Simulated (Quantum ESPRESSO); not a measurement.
# Ag3SF (invented, antiperovskite type): band edges, effective masses and transport, part 3 of 7

Aim: where do the bands of Ag3SF (invented, antiperovskite type) have their extrema, how heavy are electrons and holes, and what Seebeck coefficient follows?

Quantum ESPRESSO 7.5; DFT PBEsol, scalar-relativistic, plane waves, GBRV ultrasoft pseudopotentials.

So far, gap on the ground-state mesh (eV): step 3 (relaxing the structure) 1.63. The relaxed cell has a = 4.643 Å (conventional setting).

## 4. Ground state

The self-consistent density of the unstrained cell, on which its band runs build.

File scf.in:

```
&control
   calculation = 'scf'
   prefix = 'x'
   outdir = './tmp'
   pseudo_dir = './pseudo'
   tprnfor = .true.
   tstress = .true.
/
&system
   ibrav = 0
   nat = 5
   ntyp = 3
   ecutwfc = 45.0
   ecutrho = 270.0
   occupations = 'smearing'
   smearing = 'mv'
   degauss = 0.02
/
&electrons
   conv_thr = 1.0d-12
   mixing_beta = 0.7
   electron_maxstep = 100
/
ATOMIC_SPECIES
 F      18.9984  F.upf
 S      32.0600  S.upf
 Ag    107.8682  Ag.upf
CELL_PARAMETERS angstrom
     4.643419268    0.000000000    0.000000000
     0.000000000    4.643419268    0.000000000
     0.000000000    0.000000000    4.643419268
ATOMIC_POSITIONS crystal
 F      0.000000000   0.000000000   0.000000000
 S      0.500000000   0.500000000   0.500000000
 Ag     0.500000000   0.500000000   0.000000000
 Ag     0.500000000   0.000000000   0.500000000
 Ag     0.000000000   0.500000000   0.500000000
K_POINTS automatic
 6 6 6 0 0 0
```

On the command line:

```console
> OMP_NUM_THREADS=1 mpirun -n 4 pw.x -nk 4 -in scf.in > scf.out
```

Output:

```text
[banner, memory and clock lines left out]
Program PWSCF v.7.5

     Message from routine setup:
     using ibrav=0 with symmetry is DISCOURAGED, use correct ibrav instead

     G-vector sticks info

     bravais-lattice index     =            0
     lattice parameter (alat)  =       8.7748  a.u.
     unit-cell volume          =     675.6321 (a.u.)^3
     number of atoms/cell      =            5
     number of atomic types    =            3
     number of electrons       =        70.00
     number of Kohn-Sham states=           42
     kinetic-energy cutoff     =      45.0000  Ry
     charge density cutoff     =     270.0000  Ry
     scf convergence threshold =      1.0E-12
     mixing beta               =       0.7000
     number of iterations used =            8  plain     mixing
     Exchange-correlation= SLA  PW   PSX  PSC
                           (   1   4  10   8   0   0   0)

     celldm(1)=   8.774791  celldm(2)=   0.000000  celldm(3)=   0.000000
     celldm(4)=   0.000000  celldm(5)=   0.000000  celldm(6)=   0.000000

     crystal axes: (cart. coord. in units of alat)
               a(1) = (   1.000000   0.000000   0.000000 )
               a(2) = (   0.000000   1.000000   0.000000 )
               a(3) = (   0.000000   0.000000   1.000000 )

     reciprocal axes: (cart. coord. in units 2 pi/alat)
               b(1) = (  1.000000  0.000000  0.000000 )
               b(2) = (  0.000000  1.000000  0.000000 )
               b(3) = (  0.000000  0.000000  1.000000 )

     PseudoPot. # 1 for F  read from file:
     ./pseudo/F.upf
     Pseudo is Ultrasoft, Zval =  7.0
     Using radial grid of  799 points,  4 beta functions with:
                l(1) =   0
                l(2) =   0
                l(3) =   1
                l(4) =   1
     Q(r) pseudized with  8 coefficients,  rinner =    0.950   0.950   0.950

     PseudoPot. # 2 for S  read from file:
     ./pseudo/S.upf
     Pseudo is Ultrasoft + core correction, Zval =  6.0
     Using radial grid of  907 points,  6 beta functions with:
                l(1) =   0
                l(2) =   0
                l(3) =   1
                l(4) =   1
                l(5) =   2
                l(6) =   2
     Q(r) pseudized with  8 coefficients,  rinner =    1.300   1.300   1.300
                                                       1.300   1.300

     PseudoPot. # 3 for Ag read from file:
     ./pseudo/Ag.upf
     Pseudo is Ultrasoft + core correction, Zval = 19.0
     Using radial grid of  887 points,  6 beta functions with:
                l(1) =   0
                l(2) =   0
                l(3) =   1
                l(4) =   1
                l(5) =   2
                l(6) =   2
     Q(r) pseudized with  6 coefficients,  rinner =    1.300   1.300   1.300
                                                       1.300   1.300

     atomic species   valence    mass     pseudopotential
     F                 7.00    18.99840     F ( 1.00)
     S                 6.00    32.06000     S ( 1.00)
     Ag               19.00   107.86820     Ag( 1.00)

     48 Sym. Ops., with inversion, found

   Cartesian axes

     site n.     atom                  positions (alat units)
         1        F      tau(   1) = (   0.0000000   0.0000000   0.0000000  )
         2        S      tau(   2) = (   0.5000000   0.5000000   0.5000000  )
         3        Ag     tau(   3) = (   0.5000000   0.5000000   0.0000000  )
         4        Ag     tau(   4) = (   0.5000000   0.0000000   0.5000000  )
         5        Ag     tau(   5) = (   0.0000000   0.5000000   0.5000000  )

     number of k points=    20  Marzari-Vanderbilt smearing, width (Ry)=  0.0200
                       cart. coord. in units 2pi/alat
        k(    1) = (   0.0000000   0.0000000   0.0000000), wk =   0.0092593
        k(    2) = (   0.0000000   0.0000000   0.1666667), wk =   0.0555556
        k(    3) = (   0.0000000   0.0000000   0.3333333), wk =   0.0555556
        k(    4) = (   0.0000000   0.0000000  -0.5000000), wk =   0.0277778
        k(    5) = (   0.0000000   0.1666667   0.1666667), wk =   0.1111111
        k(    6) = (   0.0000000   0.1666667   0.3333333), wk =   0.2222222
        k(    7) = (   0.0000000   0.1666667  -0.5000000), wk =   0.1111111
        k(    8) = (   0.0000000   0.3333333   0.3333333), wk =   0.1111111
        k(    9) = (   0.0000000   0.3333333  -0.5000000), wk =   0.1111111
        k(   10) = (   0.0000000  -0.5000000  -0.5000000), wk =   0.0277778
        k(   11) = (   0.1666667   0.1666667   0.1666667), wk =   0.0740741
        k(   12) = (   0.1666667   0.1666667   0.3333333), wk =   0.2222222
        k(   13) = (   0.1666667   0.1666667  -0.5000000), wk =   0.1111111
        k(   14) = (   0.1666667   0.3333333   0.3333333), wk =   0.2222222
        k(   15) = (   0.1666667   0.3333333  -0.5000000), wk =   0.2222222
        k(   16) = (   0.1666667  -0.5000000  -0.5000000), wk =   0.0555556
        k(   17) = (   0.3333333   0.3333333   0.3333333), wk =   0.0740741
        k(   18) = (   0.3333333   0.3333333  -0.5000000), wk =   0.1111111
        k(   19) = (   0.3333333  -0.5000000  -0.5000000), wk =   0.0555556
        k(   20) = (  -0.5000000  -0.5000000  -0.5000000), wk =   0.0092593

     Dense  grid:    50685 G-vectors     FFT dimensions: (  45,  45,  45)

     Smooth grid:    27609 G-vectors     FFT dimensions: (  40,  40,  40)

     Initial potential from superposition of free atoms

     starting charge      68.4998, renormalised to      70.0000
     Starting wfcs are   47 randomized atomic wfcs

     per-process dynamical memory:    50.4 Mb

     Self-consistent Calculation

     iteration #  1     ecut=    45.00 Ry     beta= 0.70
     Davidson diagonalization with overlap
     ethr =  1.00E-02,  avg # of iterations =  3.0

     total energy              =    -956.53100895 Ry
     estimated scf accuracy    <       4.40868503 Ry

     iteration #  2     ecut=    45.00 Ry     beta= 0.70
     Davidson diagonalization with overlap
     ethr =  6.30E-03,  avg # of iterations =  2.0

     total energy              =    -954.46732063 Ry
     estimated scf accuracy    <      22.41096582 Ry

     iteration #  3     ecut=    45.00 Ry     beta= 0.70
     Davidson diagonalization with overlap
     ethr =  6.30E-03,  avg # of iterations =  2.0

     total energy              =    -958.94058813 Ry
     estimated scf accuracy    <       3.00129352 Ry

     iteration #  4     ecut=    45.00 Ry     beta= 0.70
     Davidson diagonalization with overlap
     ethr =  4.29E-03,  avg # of iterations =  2.0

     total energy              =    -959.13824505 Ry
[...]
estimated scf accuracy    <       0.00208978 Ry

     iteration #  8     ecut=    45.00 Ry     beta= 0.70
     Davidson diagonalization with overlap
     ethr =  2.99E-06,  avg # of iterations =  6.3

     total energy              =    -959.08729740 Ry
     estimated scf accuracy    <       0.00050921 Ry

     iteration #  9     ecut=    45.00 Ry     beta= 0.70
     Davidson diagonalization with overlap
     ethr =  7.27E-07,  avg # of iterations =  1.1

     total energy              =    -959.08724674 Ry
     estimated scf accuracy    <       0.00021751 Ry

     iteration # 10     ecut=    45.00 Ry     beta= 0.70
     Davidson diagonalization with overlap
     ethr =  3.11E-07,  avg # of iterations =  2.0

     total energy              =    -959.08727600 Ry
     estimated scf accuracy    <       0.00000325 Ry

     iteration # 11     ecut=    45.00 Ry     beta= 0.70
     Davidson diagonalization with overlap
     ethr =  4.65E-09,  avg # of iterations =  3.0

     total energy              =    -959.08727134 Ry
     estimated scf accuracy    <       0.00001808 Ry

     iteration # 12     ecut=    45.00 Ry     beta= 0.70
     Davidson diagonalization with overlap
     ethr =  4.65E-09,  avg # of iterations =  2.2

     total energy              =    -959.08727436 Ry
     estimated scf accuracy    <          6.8E-09 Ry

     iteration # 13     ecut=    45.00 Ry     beta= 0.70
     Davidson diagonalization with overlap
     ethr =  9.74E-12,  avg # of iterations =  5.0

     total energy              =    -959.08727437 Ry
     estimated scf accuracy    <          4.1E-09 Ry

     iteration # 14     ecut=    45.00 Ry     beta= 0.70
     Davidson diagonalization with overlap
     ethr =  5.82E-12,  avg # of iterations =  2.0

     total energy              =    -959.08727437 Ry
     estimated scf accuracy    <       0.00000001 Ry

     iteration # 15     ecut=    45.00 Ry     beta= 0.70
     Davidson diagonalization with overlap
     ethr =  5.82E-12,  avg # of iterations =  2.0

     total energy              =    -959.08727437 Ry
     estimated scf accuracy    <          1.5E-10 Ry

     iteration # 16     ecut=    45.00 Ry     beta= 0.70
     Davidson diagonalization with overlap
     ethr =  2.14E-13,  avg # of iterations =  2.5

     total energy              =    -959.08727437 Ry
     estimated scf accuracy    <          7.6E-12 Ry

     iteration # 17     ecut=    45.00 Ry     beta= 0.70
     Davidson diagonalization with overlap
     ethr =  1.00E-13,  avg # of iterations =  1.1

     End of self-consistent calculation

          k = 0.0000 0.0000 0.0000 (  3407 PWs)   bands (ev):

   -82.5468 -82.5443 -82.5443 -46.2637 -46.2637 -46.2637 -45.9789 -45.9789
   -45.9789 -45.9766 -45.9766 -45.9766 -10.9273  -6.2963   3.8470   3.8470
     3.8470   4.3383   4.3383   4.3383   4.5146   4.5146   4.7661   4.7661
     5.0517   5.4166   5.4166   5.4166   5.6761   5.6761   5.6761   5.8580
     7.3088   7.3088   7.3088   9.7714  11.8813  11.8813  15.9186  15.9186
    15.9186  18.1026

          k = 0.0000 0.0000 0.1667 (  3451 PWs)   bands (ev):

   -82.5466 -82.5444 -82.5443 -46.2639 -46.2637 -46.2637 -45.9793 -45.9789
   -45.9789 -45.9769 -45.9769 -45.9768 -10.9261  -6.2156   3.0408   3.6391
     3.6391   3.8609   4.4250   4.4250   4.5181   4.7607   4.8360   5.0478
     5.3998   5.4034   5.4034   5.5141   5.6761   5.8047   5.8786   5.8786
     7.3135   7.3483   7.3483  10.1648  11.9456  12.0555  15.8040  15.8040
    15.9458  17.1568

          k = 0.0000 0.0000 0.3333 (  3451 PWs)   bands (ev):

   -82.5463 -82.5448 -82.5443 -46.2638 -46.2637 -46.2637 -45.9795 -45.9786
   -45.9786 -45.9775 -45.9775 -45.9768 -10.9237  -6.0425   1.9043   3.3705
     3.3705   3.8897   4.4822   4.4822   4.5244   4.7080   5.0120   5.1914
     5.3653   5.3662   5.3662   5.6630   5.6763   5.9637   6.2838   6.2838
     7.3162   7.4207   7.4207  10.5209  12.1041  12.9041  15.3988  15.3988
    15.9564  16.4252

          k = 0.0000 0.0000-0.5000 (  3450 PWs)   bands (ev):

   -82.5460 -82.5451 -82.5443 -46.2638 -46.2636 -46.2636 -45.9794 -45.9782
[...]
15.4681  16.5313

          k = 0.0000 0.1667 0.1667 (  3465 PWs)   bands (ev):

[...]
16.2570  16.5480

          k = 0.0000 0.1667 0.3333 (  3447 PWs)   bands (ev):

[...]
16.0155  16.1472

          k = 0.0000 0.1667-0.5000 (  3438 PWs)   bands (ev):

[...]
16.0325  16.4329

          k = 0.0000 0.3333 0.3333 (  3437 PWs)   bands (ev):

[...]
15.3908  16.1371

          k = 0.0000 0.3333-0.5000 (  3442 PWs)   bands (ev):

[...]
15.2459  16.5626

          k = 0.0000-0.5000-0.5000 (  3468 PWs)   bands (ev):

[...]
14.9010  17.3552

          k = 0.1667 0.1667 0.1667 (  3440 PWs)   bands (ev):

[...]
15.1004  17.2776

          k = 0.1667 0.1667 0.3333 (  3438 PWs)   bands (ev):

[...]
14.9331  17.4506

          k = 0.1667 0.1667-0.5000 (  3458 PWs)   bands (ev):

[...]
15.3115  17.6789

          k = 0.1667 0.3333 0.3333 (  3445 PWs)   bands (ev):

[...]
14.3333  17.6941

          k = 0.1667 0.3333-0.5000 (  3448 PWs)   bands (ev):

[...]
15.4438  17.5012

          k = 0.1667-0.5000-0.5000 (  3432 PWs)   bands (ev):

[...]
15.5109  17.5327

          k = 0.3333 0.3333 0.3333 (  3452 PWs)   bands (ev):

[...]
13.9154  19.0298

          k = 0.3333 0.3333-0.5000 (  3424 PWs)   bands (ev):

[...]
15.7210  17.3304

          k = 0.3333-0.5000-0.5000 (  3452 PWs)   bands (ev):

[...]
1.3818   4.7309   4.7309   4.7593   4.7593   4.8125   4.8262   4.8459
     5.4946   5.5792   5.5905   5.5905   5.6540   6.7896   6.7896   7.0638
     7.9752   8.1169   8.1169  11.2584  12.0326  12.0326  13.6914  15.8357
    15.8357  17.2228

          k =-0.5000-0.5000-0.5000 (  3448 PWs)   bands (ev):

   -82.5451 -82.5451 -82.5451 -46.2879 -46.2518 -46.2518 -45.9876 -45.9876
   -45.9876 -45.9689 -45.9689 -45.9689 -10.9180  -5.1388   0.9886   0.9886
     0.9886   4.7557   4.7557   4.7557   4.7749   4.7749   4.7749   4.8283
     5.5760   5.5760   5.7221   5.7221   5.7221   6.9000   6.9000   6.9000
     8.1135   8.1135   8.1135  11.4747  11.4747  11.4747  15.9645  15.9645
    15.9645  16.9818

     the Fermi energy is     9.2201 ev

!    total energy              =    -959.08727437 Ry
     estimated scf accuracy    <          8.3E-13 Ry
     smearing contrib. (-TS)   =       0.00000007 Ry
     internal energy E=F+TS    =    -959.08727444 Ry

     The total energy is F=E-TS. E is the sum of the following terms:
     one-electron contribution =    -575.66693248 Ry
     hartree contribution      =     309.82419929 Ry
     xc contribution           =    -103.65354455 Ry
     ewald contribution        =    -589.59099670 Ry

     convergence has been achieved in  17 iterations

     Forces acting on atoms (cartesian axes, Ry/au):

     atom    1 type  1   force =     0.00000000    0.00000000    0.00000000
     atom    2 type  2   force =     0.00000000    0.00000000    0.00000000
     atom    3 type  3   force =     0.00000000    0.00000000    0.00000000
     atom    4 type  3   force =     0.00000000    0.00000000    0.00000000
     atom    5 type  3   force =     0.00000000    0.00000000    0.00000000

     Total force =     0.000000     Total SCF correction =     0.000000

     Computing stress (Cartesian axis) and pressure

          total   stress  (Ry/bohr**3)                   (kbar)     P=       -0.02
  -0.00000011   0.00000000   0.00000000           -0.02        0.00        0.00
   0.00000000  -0.00000011   0.00000000            0.00       -0.02        0.00
   0.00000000   0.00000000  -0.00000011            0.00        0.00       -0.02

     XML data file, charge density, pseudopotentials, collected wavefunctions
```

Run time: 26 s. Hardware: 4 MPI ranks of Arm Neoverse V1, shared host; peak memory 0.13 GiB.

At this level the gap is 1.63 eV on the k-mesh of the self-consistent run, which can miss the band edges.

[end of part 3 of 7]

[Launcher and loader lines and one remark on files are left out of these logs.]

[Logs are printed without paths, hosts, clocks, repeated set-up lines and the standing remarks that a program may print on its own settings, such as how far it seeks lower states.]

[Hosts, paths, dates, database ids (printed as entryN), source tags and the programs' standing remarks are cut or masked in the printed files.]
